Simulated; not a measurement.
Entries from a set of simulations; values are calculated unless marked as measured.

## Au(110) + 3 layers Ag(110) / 4.0 Å vacuum / Au(110) under bias

The cell holds 37 atoms: 34 Au and 3 Ag. Its edges and angles: a = 2.884 Å, b = 4.078 Å, c = 68.487 Å, α = 90.0°, β = 90.0°, γ = 90.0°. It derives from Au and Ag. Regions: left lead, 20 atoms (17 Au and 3 Ag); right lead, 17 atoms (17 Au). Vacuum lies along c.

| Quantity | Value |
| --- | --- |
| method | plane-wave DFT, PBE, PAW files; density and current solved under bias between two reservoirs (Landauer), atoms on ideal sites (and 1 further level or step) |
| program | unnamed code |
| settings of one run | cutoff 420 eV, 7×5×1 k-mesh, Fermi-Dirac occupations, smearing width 0.1 eV, lead face Au(110), overlayer Ag(110), overlayer layers 3, gap 4 A, plane to plane |
| cost | 1 run, 52 min in all on 4 threads of Arm Neoverse V1, shared host (the runs of this entry) |
| notes | The program’s warnings: xc potential rough in thin density. On every other k-point the current differs by up to 3.7 % (at 0.5 V), a sign, though no proof, that the mesh serves. Spin-orbit coupling is left out, which matters for Au. |
| conductance at 0 V | 1.7e14 S/m² |
| current density at -1 V | -1.69e14 A/m² |
| current density at -0.5 V | -8.48e13 A/m² |
| current density at 0.5 V | 8.09e13 A/m² |
| current density at 1 V | 1.58e14 A/m² |
| voltage drop at 1 V | 0.848 V |

The junction passes 1.6e14 A/m² at 1 V and has a conductance of 1.7e14 S/m² at 0 V. With 0.26 G0 per surface cell the junction lies between tunnelling and contact.

[Hosts, paths, dates, database ids (printed as entryN), source tags and the programs' standing remarks are cut or masked in the printed files.]
